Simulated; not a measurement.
**N_i (4-fold void) in AlN (F-43m), charge −1**

How does the lattice of AlN (F-43m) respond to N_i (4-fold void) at charge −1, and which states lie at the filling edge? The model is a cell of 54 host atoms with 1 N put in.

Method: plane-wave PAW DFT, r2SCAN, HSE06 and PBE0; relaxation and single points of a defect supercell at fixed charge in a uniform background.

## (1) The starting structure

The cell holds 55 atoms: 27 Al and 28 N. Its edges and angles: a = 9.269 Å, b = 9.269 Å, c = 9.269 Å, α = 60.0°, β = 60.0°, γ = 60.0°. It derives from AlN (space group F-43m). Nearest the centre at fractional (0.250, 0.917, 0.250): N55 at 0.00 Å, Al21 at 1.89 Å, Al19 at 1.89 Å, Al3 at 1.89 Å, Al33 at 1.89 Å, N20 at 2.18 Å, N4 at 2.18 Å, N2 at 2.18 Å. The cell carries charge −1.

Structure file:

```xyz
55
Lattice="0.0000 6.5542 6.5542 6.5542 0.0000 6.5542 6.5542 6.5542 0.0000" Properties=species:S:1:pos:R:3 pbc="T T T"
Al    0.0000    0.0000    0.0000
N     1.0924    1.0924    1.0924
Al    2.1847    2.1847    0.0000
N     3.2771    3.2771    1.0924
Al    4.3695    4.3695    0.0000
N     5.4618    5.4618    1.0924
Al    2.1847    0.0000    2.1847
N     3.2771    1.0924    3.2771
Al    4.3695    2.1847    2.1847
N     5.4618    3.2771    3.2771
Al    6.5542    4.3695    2.1847
N     7.6466    5.4618    3.2771
Al    4.3695    0.0000    4.3695
N     5.4618    1.0924    5.4618
Al    6.5542    2.1847    4.3695
N     7.6466    3.2771    5.4618
Al    8.7389    4.3695    4.3695
N     9.8313    5.4618    5.4618
Al    0.0000    2.1847    2.1847
N     1.0924    3.2771    3.2771
Al    2.1847    4.3695    2.1847
N     3.2771    5.4618    3.2771
Al    4.3695    6.5542    2.1847
N     5.4618    7.6466    3.2771
Al    2.1847    2.1847    4.3695
N     3.2771    3.2771    5.4618
Al    4.3695    4.3695    4.3695
N     5.4618    5.4618    5.4618
Al    6.5542    6.5542    4.3695
N     7.6466    7.6466    5.4618
Al    4.3695    2.1847    6.5542
N     5.4618    3.2771    7.6466
Al    6.5542    4.3695    6.5542
N     7.6466    5.4618    7.6466
Al    8.7389    6.5542    6.5542
N     9.8313    7.6466    7.6466
Al    0.0000    4.3695    4.3695
N     1.0924    5.4618    5.4618
Al    2.1847    6.5542    4.3695
N     3.2771    7.6466    5.4618
Al    4.3695    8.7389    4.3695
N     5.4618    9.8313    5.4618
Al    2.1847    4.3695    6.5542
N     3.2771    5.4618    7.6466
Al    4.3695    6.5542    6.5542
N     5.4618    7.6466    7.6466
Al    6.5542    8.7389    6.5542
N     7.6466    9.8313    7.6466
Al    4.3695    4.3695    8.7389
N     5.4618    5.4618    9.8313
Al    6.5542    6.5542    8.7389
N     7.6466    7.6466    9.8313
Al    8.7389    8.7389    8.7389
N     9.8313    9.8313    9.8313
N     7.6466    3.2771    7.6466
```

Screening for the image-charge correction: ε∞ = 4.64, ε0 = 8.51, computed on the host (DFPT, PBEsol, on the r2SCAN cell), and a cell off the functional's own equilibrium shifts the ionic part.

The cell's shortest repeat is 9.3 Å.

## (2) Relaxation, r2SCAN

Each atom starts 0.05 Å or so off its site in a random direction: a symmetric start keeps its symmetry, and would miss off-centre moves and Jahn–Teller distortions. Forces are taken at one point at (¼, ¼, ¼). The cell holds 1 electron more than the neutral one, with a uniform background that keeps it neutral on the whole.

qm1.relax/input.yaml reads:

```yaml
crystal:
  lattice:
    - [0.0, 2.18472995, 2.18472995]
    - [2.18472995, 0.0, 2.18472995]
    - [2.18472995, 2.18472995, 0.0]
  atoms:
    - { symbol: Al, position: [0.0, 0.0, 0.0] }
    - { symbol: "N", position: [0.25, 0.25, 0.25] }
  supercell: [3, 3, 3]
  defects: [{ interstitial: { symbol: "N", position: [0.25, 0.916667, 0.25] } }]
total_charge: -1
basis:
  ecutwfc: 500
  xc_grid: 2
hamiltonian:
  xc: r2scan
  pseudopotentials: { kind: paw, paw: { folder: soft_1 } }
kpoints:
  mp_grid: { grid: [1, 1, 1], shift: [0.25, 0.25, 0.25] }
scf:
  occupations: { method: fixed }
  max_iter: 60
output:
  forces: true
  charged_corrections:
    epsilon: 4.64
    static_epsilon: 8.51
    defect_position: [0.25, 0.916667, 0.25]
relax:
  f_tol: 0.02
  max_steps: 60
  random_displacement: { amplitude: 0.05, seed: 5404 }
checkpoint:
  write: "../qm1.relax.run"
  compress: false
  write_wavefunctions: true
  write_every: 100000
```

Started as:

```
$ dft run input.yaml --threads 8 --pin off --max-ram 18841MiB --backend cpu --events-out ev --progress --plain --runs-dir out
```

Numbers of over 12 decimals in the logs are rounded to 6 here.

What it wrote:

```text
[... repeated set-up lines and file paths are left out, and long positions are rounded to six places ...]
Engine: dft, aarch64-unknown-linux-gnu
Pseudopotentials: kind: paw
Pseudopotential: Al, paw, valence charge 3, recommended cutoff 500 eV (meta_gga), soft_1/Al.paw
Pseudopotential: N, paw, valence charge 5, recommended cutoff 500 eV (meta_gga), soft_1/N.paw
Functional definition: r2SCAN
  parameter k0 = 0.174
  parameter k1 = 0.065
  parameter a1 = 4.9479
  exchange = r2scan_x(k0 = k0, k1 = k1, a1 = a1)
  correlation = r2scan_c
Crystal: 55 atoms, lattice volume = 563.102 Å³
Basis set: ecut = 500 eV, 14331 PW (Γ), exchange–correlation on 144×144×144 points (8 copies of the dense FFT grid, shifted against one another)
Bands: 166, of which v1, the nominal top of the filled ones, is band 111 counted from 1 (110 counted from 0)
Symmetry: 1 space group operations
k-points: 1
Non-local potential: Al, projectors of the file, l = 0: 2, l = 1: 2, l = 2: 1
Non-local potential: N, projectors of the file, l = 0: 2, l = 1: 2, l = 2: 1
PAW form: soft (Blöchl's): semilocal exchange-correlation on the pseudo side does not see the compensation charge
PAW frozen core: Al, regenerated for the run's functional (the file was generated under x = pbe(κ = 0.804, μ = 0.219515), c = pbe(β = 0.066725))
PAW frozen core: N, regenerated for the run's functional (the file was generated under x = pbe(κ = 0.804, μ = 0.219515), c = pbe(β = 0.066725))
PAW one-centre angular grid: Al, 302 points (default); XC on 160 Gauss nodes
PAW one-centre angular grid: N, 302 points (default); XC on 160 Gauss nodes
Initial density: superposition of atomic densities (chi_scale 0.1, normalization cell, long waves kept (reshape's long-wave potential 0.16 eV rms))
Initial wavefunctions: pseudopotential atomic-orbital guess
Functional: x = r2scan, c = r2scan; τ floored in thin density (d = 2e-4 eV/Å³)
SCF iter   1: F=—  HF=-25456.709673 eV  |F-HF|=—  |Δ(HF+E_count)|=         —  Δρ=1.34e-1  dr2=1.23e2  dr2_τ=1.48e1  ethr=3.10e-3  ⟨swp⟩=5.0  Hψ=541  notcnv=0  defer=53
preconditioner: auto → Resta (q_TF=auto, 2.336 Å⁻¹)  ε∞=3.4  [insulator: Δε(μ)=0.226 eV  Ē_g=15.205 eV  n_scr=112 (ndim 8)  ℏωp=23.3 eV  f_vac=0.000  ε∞_Penn≈3.4]
SCF iter   2: F=—  HF=-25428.171177 eV  |F-HF|=—  |Δ(HF+E_count)|=    2.85e1  Δρ=5.46e-2  dr2=1.22e1  dr2_τ=2.85e0  ethr=3.10e-3  ⟨swp⟩=4.0  Hψ=363  notcnv=0  defer=50
SCF iter   3: F=—  HF=-25431.158377 eV  |F-HF|=—  |Δ(HF+E_count)|=    2.99e0  Δρ=3.97e-2  dr2=7.09e0  dr2_τ=6.84e-1  ethr=3.10e-3  ⟨swp⟩=2.0  Hψ=265  notcnv=0  defer=50
SCF iter   4: F=—  HF=-25430.508213 eV  |F-HF|=—  |Δ(HF+E_count)|=   6.50e-1  Δρ=2.19e-2  dr2=1.73e0  dr2_τ=1.83e-1  ethr=3.10e-3  ⟨swp⟩=2.0  Hψ=207  notcnv=0  defer=51
SCF iter   5: F=—  HF=-25430.565344 eV  |F-HF|=—  |Δ(HF+E_count)|=   5.71e-2  Δρ=1.88e-2  dr2=1.11e0  dr2_τ=6.10e-2  ethr=7.79e-4  ⟨swp⟩=2.0  Hψ=178  notcnv=0  defer=51
SCF iter   6: F=—  HF=-25430.540626 eV  |F-HF|=—  |Δ(HF+E_count)|=   2.47e-2  Δρ=1.02e-2  dr2=4.16e-1  dr2_τ=9.78e-3  ethr=4.99e-4  ⟨swp⟩=2.0  Hψ=117  notcnv=0  defer=50
SCF iter   7: F=—  HF=-25430.632792 eV  |F-HF|=—  |Δ(HF+E_count)|=   9.22e-2  Δρ=2.74e-2  dr2=2.73e0  dr2_τ=1.16e-1  ethr=1.87e-4  ⟨swp⟩=2.0  Hψ=203  notcnv=0  defer=52  recentre
SCF iter   8: F=—  HF=-25430.537998 eV  |F-HF|=—  |Δ(HF+E_count)|=   9.48e-2  Δρ=6.29e-3  dr2=8.69e-2  dr2_τ=3.10e-3  ethr=1.87e-4  ⟨swp⟩=2.0  Hψ=119  notcnv=0  defer=52
SCF iter   9: F=—  HF=-25430.554171 eV  |F-HF|=—  |Δ(HF+E_count)|=   1.62e-2  Δρ=1.79e-2  dr2=1.22e0  dr2_τ=4.61e-2  ethr=3.92e-5  ⟨swp⟩=2.0  Hψ=118  notcnv=0  defer=53  recentre
SCF iter  10: F=—  HF=-25430.559397 eV  |F-HF|=—  |Δ(HF+E_count)|=   5.23e-3  Δρ=1.41e-2  dr2=7.01e-1  dr2_τ=2.57e-2  ethr=3.92e-5  ⟨swp⟩=2.0  Hψ=202  notcnv=0  defer=53
SCF iter  11: F=—  HF=-25430.541944 eV  |F-HF|=—  |Δ(HF+E_count)|=   1.75e-2  Δρ=7.60e-3  dr2=2.24e-1  dr2_τ=7.88e-3  ethr=3.92e-5  ⟨swp⟩=2.0  Hψ=175  notcnv=0  defer=51
SCF iter  12: F=—  HF=-25430.541105 eV  |F-HF|=—  |Δ(HF+E_count)|=   8.39e-4  Δρ=9.87e-3  dr2=3.42e-1  dr2_τ=1.28e-2  ethr=3.92e-5  ⟨swp⟩=2.0  Hψ=117  notcnv=0  defer=50
SCF iter  13: F=—  HF=-25430.537390 eV  |F-HF|=—  |Δ(HF+E_count)|=   3.71e-3  Δρ=5.54e-3  dr2=9.48e-2  dr2_τ=1.36e-3  ethr=3.92e-5  ⟨swp⟩=2.0  Hψ=117  notcnv=0  defer=50
SCF iter  14: F=—  HF=-25430.542186 eV  |F-HF|=—  |Δ(HF+E_count)|=   4.80e-3  Δρ=1.36e-2  dr2=6.16e-1  dr2_τ=2.50e-2  ethr=3.92e-5  ⟨swp⟩=2.0  Hψ=117  notcnv=0  defer=50  recentre
SCF iter  15: F=—  HF=-25430.538369 eV  |F-HF|=—  |Δ(HF+E_count)|=   3.82e-3  Δρ=5.86e-3  dr2=1.27e-1  dr2_τ=6.55e-3  ethr=3.92e-5  ⟨swp⟩=1.0  Hψ=116  notcnv=0  defer=50
SCF iter  16: F=—  HF=-25430.538784 eV  |F-HF|=—  |Δ(HF+E_count)|=   4.15e-4  Δρ=6.36e-3  dr2=1.51e-1  dr2_τ=2.36e-3  ethr=3.92e-5  ⟨swp⟩=2.0  Hψ=117  notcnv=0  defer=50
SCF iter  17: F=—  HF=-25430.537654 eV  |F-HF|=—  |Δ(HF+E_count)|=   1.13e-3  Δρ=4.41e-3  dr2=7.33e-2  dr2_τ=1.39e-3  ethr=3.92e-5  ⟨swp⟩=1.0  Hψ=116  notcnv=0  defer=50
SCF iter  18: F=—  HF=-25430.536642 eV  |F-HF|=—  |Δ(HF+E_count)|=   1.01e-3  Δρ=1.22e-3  dr2=4.60e-3  dr2_τ=9.42e-5  ethr=3.30e-5  ⟨swp⟩=1.0  Hψ=116  notcnv=0  defer=50
SCF iter  19: F=—  HF=-25430.536532 eV  |F-HF|=—  |Δ(HF+E_count)|=   1.10e-4  Δρ=2.69e-3  dr2=2.62e-2  dr2_τ=9.91e-4  ethr=2.07e-6  ⟨swp⟩=1.0  Hψ=116  notcnv=0  defer=50
SCF iter  20: F=—  HF=-25430.536349 eV  |F-HF|=—  |Δ(HF+E_count)|=   1.83e-4  Δρ=1.41e-3  dr2=6.13e-3  dr2_τ=1.73e-4  ethr=2.07e-6  ⟨swp⟩=1.0  Hψ=116  notcnv=0  defer=50
SCF iter  21: F=—  HF=-25430.536296 eV  |F-HF|=—  |Δ(HF+E_count)|=   5.29e-5  Δρ=7.78e-4  dr2=2.12e-3  dr2_τ=7.89e-5  ethr=2.07e-6  ⟨swp⟩=1.0  Hψ=116  notcnv=0  defer=50
SCF iter  22: F=—  HF=-25430.536377 eV  |F-HF|=—  |Δ(HF+E_count)|=   8.08e-5  Δρ=2.66e-3  dr2=1.86e-2  dr2_τ=6.63e-4  ethr=9.56e-7  ⟨swp⟩=2.0  Hψ=117  notcnv=0  defer=50  recentre
SCF iter  23: F=—  HF=-25430.536523 eV  |F-HF|=—  |Δ(HF+E_count)|=   1.47e-4  Δρ=2.75e-3  dr2=2.77e-2  dr2_τ=1.01e-3  ethr=9.56e-7  ⟨swp⟩=1.0  Hψ=116  notcnv=0  defer=50
SCF iter  24: F=—  HF=-25430.536204 eV  |F-HF|=—  |Δ(HF+E_count)|=   3.19e-4  Δρ=1.05e-3  dr2=3.60e-3  dr2_τ=1.16e-4  ethr=9.56e-7  ⟨swp⟩=1.0  Hψ=116  notcnv=0  defer=50
SCF iter  25: F=—  HF=-25430.536194 eV  |F-HF|=—  |Δ(HF+E_count)|=   1.06e-5  Δρ=2.01e-3  dr2=1.09e-2  dr2_τ=3.96e-4  ethr=9.56e-7  ⟨swp⟩=1.0  Hψ=116  notcnv=0  defer=50  recentre
SCF iter  26: F=—  HF=-25430.536200 eV  |F-HF|=—  |Δ(HF+E_count)|=   6.68e-6  Δρ=1.00e-3  dr2=3.55e-3  dr2_τ=8.34e-5  ethr=9.56e-7  ⟨swp⟩=1.0  Hψ=116  notcnv=0  defer=50
[...]
relax step  14: F+E_penalty+E_count = -25435.32428940 eV  Δ(F+E_penalty+E_count) = -4.462e-5 eV  max|allowed force component| = 1.641e-2 eV/Å  Δτ_max = 0.0011 Å  (4 SCF iters, accepted)
relax step  15: F+E_penalty+E_count = -25435.32459567 eV  Δ(F+E_penalty+E_count) = -3.063e-4 eV  max|allowed force component| = 3.262e-2 eV/Å  Δτ_max = 0.0107 Å  (6 SCF iters, accepted)
relax step  16: F+E_penalty+E_count = -25435.32545022 eV  Δ(F+E_penalty+E_count) = -8.546e-4 eV  max|allowed force component| = 1.184e-1 eV/Å  Δτ_max = 0.0423 Å  (6 SCF iters, dr2 threshold 9.25e-7 eV, accepted)
relax step  17: F+E_penalty+E_count = -25435.32648796 eV  Δ(F+E_penalty+E_count) = -1.038e-3 eV  max|allowed force component| = 2.113e-1 eV/Å  Δτ_max = 0.0265 Å  (4 SCF iters, dr2 threshold 1.40e-5 eV, accepted)
relax step  18: F+E_penalty+E_count = -25435.33201322 eV  Δ(F+E_penalty+E_count) = -5.525e-3 eV  max|allowed force component| = 4.666e-1 eV/Å  Δτ_max = 0.1171 Å  (6 SCF iters, dr2 threshold 4.47e-5 eV, accepted)
relax step  19: F+E_penalty+E_count = -25435.28191728 eV  Δ(F+E_penalty+E_count) = +5.010e-2 eV  max|allowed force component| = 1.198e0 eV/Å  Δτ_max = 0.1384 Å  (5 SCF iters, dr2 threshold 1.00e-4 eV, rejected (line search))
relax step  20: F+E_penalty+E_count = -25435.36950856 eV  Δ(F+E_penalty+E_count) = -3.750e-2 eV  max|allowed force component| = 1.918e-1 eV/Å  Δτ_max = 0.0692 Å  (7 SCF iters, accepted)
relax step  21: F+E_penalty+E_count = -25435.37377256 eV  Δ(F+E_penalty+E_count) = -4.264e-3 eV  max|allowed force component| = 2.111e-1 eV/Å  Δτ_max = 0.1000 Å  (6 SCF iters, dr2 threshold 6.22e-6 eV, accepted)
relax step  22: F+E_penalty+E_count = -25435.35611762 eV  Δ(F+E_penalty+E_count) = +1.765e-2 eV  max|allowed force component| = 3.224e-1 eV/Å  Δτ_max = 0.0507 Å  (6 SCF iters, dr2 threshold 7.53e-6 eV, rejected (line search))
relax step  23: F+E_penalty+E_count = -25435.37877762 eV  Δ(F+E_penalty+E_count) = -5.005e-3 eV  max|allowed force component| = 5.746e-2 eV/Å  Δτ_max = 0.0253 Å  (7 SCF iters, accepted)
relax step  24: F+E_penalty+E_count = -25435.37854415 eV  Δ(F+E_penalty+E_count) = +2.335e-4 eV  max|allowed force component| = 3.792e-2 eV/Å  Δτ_max = 0.0104 Å  (6 SCF iters, rejected (line search))
SCF iter   1: F=—  HF=-25435.379271 eV  |F-HF|=—  |Δ(HF+E_count)|=         —  Δρ=4.44e-4  dr2=5.86e-4  dr2_τ=1.97e-3  ethr=3.36e-6  ⟨swp⟩=4.0  Hψ=330  notcnv=0  defer=53
SCF iter   2: F=—  HF=-25435.379328 eV  |F-HF|=—  |Δ(HF+E_count)|=   5.76e-5  Δρ=2.46e-4  dr2=1.82e-4  dr2_τ=4.48e-6  ethr=2.64e-7  ⟨swp⟩=2.0  Hψ=285  notcnv=0  defer=51
SCF iter   3: F=—  HF=-25435.379303 eV  |F-HF|=—  |Δ(HF+E_count)|=   2.53e-5  Δρ=4.19e-5  dr2=7.77e-6  dr2_τ=1.85e-6  ethr=8.21e-8  ⟨swp⟩=2.0  Hψ=226  notcnv=0  defer=51
SCF iter   4: F=—  HF=-25435.379056 eV  |F-HF|=—  |Δ(HF+E_count)|=   2.47e-4  Δρ=1.57e-5  dr2=7.77e-7  dr2_τ=7.74e-8  ethr=3.50e-9  ⟨swp⟩=2.0  Hψ=226  notcnv=0  defer=51
SCF iter   5: F=-25435.379057 eV  HF=-25435.379057 eV  |F-HF|=3.55e-8  |Δ(HF+E_count)|=   4.42e-7  Δρ=3.87e-6  dr2=9.03e-8  dr2_τ=1.23e-8  ethr=4.50e-11  ⟨swp⟩=4.0  Hψ=503  notcnv=0
SCF 25 converged in 5 iterations: F = -25435.379057 eV  dr2 = 9.03e-8
relax step  25: F+E_penalty+E_count = -25435.37905661 eV  Δ(F+E_penalty+E_count) = -2.790e-4 eV  max|allowed force component| = 9.768e-3 eV/Å  Δτ_max = 0.0050 Å  (5 SCF iters, accepted)
NSCF: frozen V_eff on 1 k-points
the band table was solved once a step of the walk had ended and its energy, with any forces and stress, was formed, with the checks that follow a solve (951 applications of the Hamiltonian). They found nothing against the state; [...]
iter 1 solved again at ethr=4.06e-11 eV; its pass at ethr=3.10e-3 eV (dr2=9.01e-8 eV) is discarded
SCF iter   1: F=—  HF=-25435.379057 eV  |F-HF|=—  |Δ(HF+E_count)|=         —  Δρ=3.87e-6  dr2=9.03e-8  dr2_τ=1.23e-8  ethr=4.06e-11  ⟨swp⟩=1.0  Hψ=461  notcnv=0
SCF iter   2: F=-25435.379057 eV  HF=-25435.379057 eV  |F-HF|=1.20e-9  |Δ(HF+E_count)|=   9.43e-9  Δρ=1.78e-6  dr2=1.95e-8  dr2_τ=1.39e-9  ethr=4.06e-11  ⟨swp⟩=4.0  Hψ=475  notcnv=0
SCF 26 converged in 2 iterations: F = -25435.379057 eV  dr2 = 1.95e-8
NSCF: frozen V_eff on 1 k-points
the band table was solved once a step of the walk had ended and its energy, with any forces and stress, was formed, with the checks that follow a solve (643 applications of the Hamiltonian). They found nothing against the state; [...]
SCF converged after 2 iterations
Free energy (F): -25435.379057 eV
Harris-Foulkes:  -25435.379057 eV  (|F-HF|=1.20e-9)
Internal energy: -25435.379057 eV  (E = F + TS)
E sigma→0 (E₀):  -25435.379057 eV
Fermi energy:    8.918045 eV
--- Per-component energies (eV) ---
  E_band       = 353.621597
  E_kinetic    = 4429.371564
  E_local      = -5946.744427  (includes V_loc(G=0)·N_el)
  E_nonlocal   = 1215.916298
  E_hartree    = 2227.307355
  E_xc         = -2672.809523
  E_vxc        = -3285.529184  (∫ρ·V_xc dr)
  E_paw        = -16468.107810  (= ΣΔE_a)
  E_vpaw       = -689.520864  (= ΣTr[D̂ρ^β])
  E_aug_tail   = 0.000048  (compensation charges beyond the density's cutoff)
  E_vtau       = 175.513152  (kinetic-family band-sum trace: ∫τ·v_τ [+ j·A + Jᵃ·Aᵃ] dr)
  E_ewald      = -8217.861829
  E_core_change = -2.450733  (= ΣΔE_core)
  E_smearing   = -0.000000  (= −TS)
  E_closure    = 0.000000  (closes the sum)
  E_deformation_potential = -17.392568  (in the stress; not in F)
  Σ components = -25435.379057   (vs F -25435.379057, Δ=0.00e0)
--- Forces (eV/Å), atoms counted from 1 ---
  atom   1  Al    -0.00132614    -0.00325239    -0.00457451
  atom   2  N     -0.00495577     0.00981381    -0.00351698
  atom   3  Al     0.00004283    -0.00052087    -0.00291635
  atom   4  N     -0.00389372    -0.00079303    -0.00033411
  [... 14 atoms left out ...]
  atom  19  Al     0.00211526    -0.00219418    -0.00440168
  atom  20  N     -0.00002980     0.00236463     0.00141717
  atom  21  Al    -0.00116506     0.00233173     0.00039695
  [... 10 atoms left out ...]
  atom  32  N      0.00061852    -0.00504026    -0.00109911
  atom  33  Al     0.00319153     0.00115905    -0.00660385
  atom  34  N     -0.00023400     0.00553951     0.00148532
  [... 20 atoms left out ...]
  atom  55  N      0.00422268    -0.00086204     0.00256909
  max |Σ_I F_I| component: 9.37e-3 eV/Å
--- Charged-cell corrections in eV (Makov–Payne, q = -1.000 e, ε = 8.510) ---
  F (periodic)     = -25435.379057  (uncorrected; the corrections below are reported, never added to it)
  E_corr1          = +0.295917  (monopole, q²α_M/2εL)
  F Makov-Payne    = -25435.083140  (F + E_corr1; no measured alignment; for a localised charge, not one spread in a band: unchecked)
  no potential alignment in this run, which stands beside a crystal: run the host's input off dft write-host-input, and read the two finished runs by dft place-levels (neither reads a slab, a wire or a sheet, whose cell leaves a vacuum)
--- Band table (eV) ---
  k-point 0: bands = ["-10.3099", "-8.7238", "-8.0619", "-7.7279", [... 158 left out ...] "18.5372", "18.7042", "18.9203", "18.9737"]
--- Relaxed structure (25 steps of the walk, 21 accepted, 0 SCFs on fresh bases) ---
  F+E_penalty+E_count = -25435.37905661 eV   max|allowed force component| = 9.768e-3 eV/Å
  atoms:
    - { symbol: Al, position: [-0.003546, 0.009540, -0.004653] }
    - { symbol: N, position: [0.061888, 0.113653, 0.068870] }
    - { symbol: Al, position: [0.026617, -0.018132, 0.315590] }
    - { symbol: N, position: [0.090444, 0.076824, 0.408693] }
    [... 14 atoms left out ...]
    - { symbol: Al, position: [0.311125, 0.054425, -0.010465] }
    - { symbol: N, position: [0.424024, 0.112492, 0.067570] }
    - { symbol: Al, position: [0.341450, -0.018424, 0.314708] }
    [... 10 atoms left out ...]
    - { symbol: N, position: [0.422854, 0.713791, 0.110843] }
    - { symbol: Al, position: [0.325880, 0.655968, 0.358292] }
    - { symbol: N, position: [0.424976, 0.733392, 0.435895] }
    [... 20 atoms left out ...]
    - { symbol: N, position: [0.306888, 0.869296, 0.179553] }
```

Run time: 1.7 min. Hardware: 8 threads of Arm Neoverse V1, shared host; peak memory 1.2 GiB; 13 min of CPU time.

Step by step (22 of 25):

```tsv
step	energy less that of the first step (eV)	largest force component (eV/Å)
1	0.0000	5.2227
2	-2.5502	2.6286
3	-3.7156	1.3278
4	-3.9736	1.1740
6	-4.4485	1.8621
7	-4.4942	2.5407
8	-4.7584	0.5353
9	-4.7717	0.3279
10	-4.7862	0.1035
11	-4.7729	0.2350
12	-4.7881	0.0195
14	-4.7882	0.0164
15	-4.7885	0.0326
16	-4.7894	0.1184
17	-4.7904	0.2113
18	-4.7959	0.4666
19	-4.7458	1.1981
20	-4.8334	0.1918
22	-4.8200	0.3224
23	-4.8427	0.0575
24	-4.8425	0.0379
25	-4.8430	0.0098
```

Relaxation steps 11, 19, 22, 24 were tried and not accepted.

The atoms that moved most (Å, from the sites as typed, ahead of the random displacement, the mean shift of all atoms taken out):

```tsv
atom	dx	dy	dz	length
N55	-0.775	-0.091	0.063	0.783
Al19	0.285	-0.216	0.212	0.416
N32	-0.060	0.219	-0.196	0.300
Al21	-0.246	-0.071	-0.067	0.265
N2	0.101	-0.238	0.059	0.265
N20	0.085	-0.057	0.240	0.261
Al3	-0.238	0.056	0.056	0.251
N16	0.023	0.055	-0.181	0.191
```

The largest force component ends at 0.0098 eV/Å, within the tolerance of 0.02 eV/Å. The energy fell by 4.84 eV, counted from the randomly displaced start.

Neighbours of N55 at the end:

```tsv
atom	distance (Å)
N32	1.524
Al19	1.739
Al33	1.831
Al3	2.181
Al21	2.189
N2	2.490
N20	2.514
N16	2.561
N34	2.581
```

Among the atoms that came to bonding distance: N32–N55 1.52 Å (from 2.18).

(Continued in part 2 of 2.)

[Logs are printed without paths, hosts, clocks, repeated set-up lines and the standing remarks that a program may print on its own settings, such as how far it seeks lower states.]

[Hosts, paths, dates, database ids (printed as entryN), source tags and the programs' standing remarks are cut or masked in the printed files.]

[A defect's name tells the site on which it was built; relaxed atoms can leave that site.]

[For some hosts the program warned that the k-mesh of the response run may be too coarse for force constants and the static dielectric constant; such warnings are not shown here.]
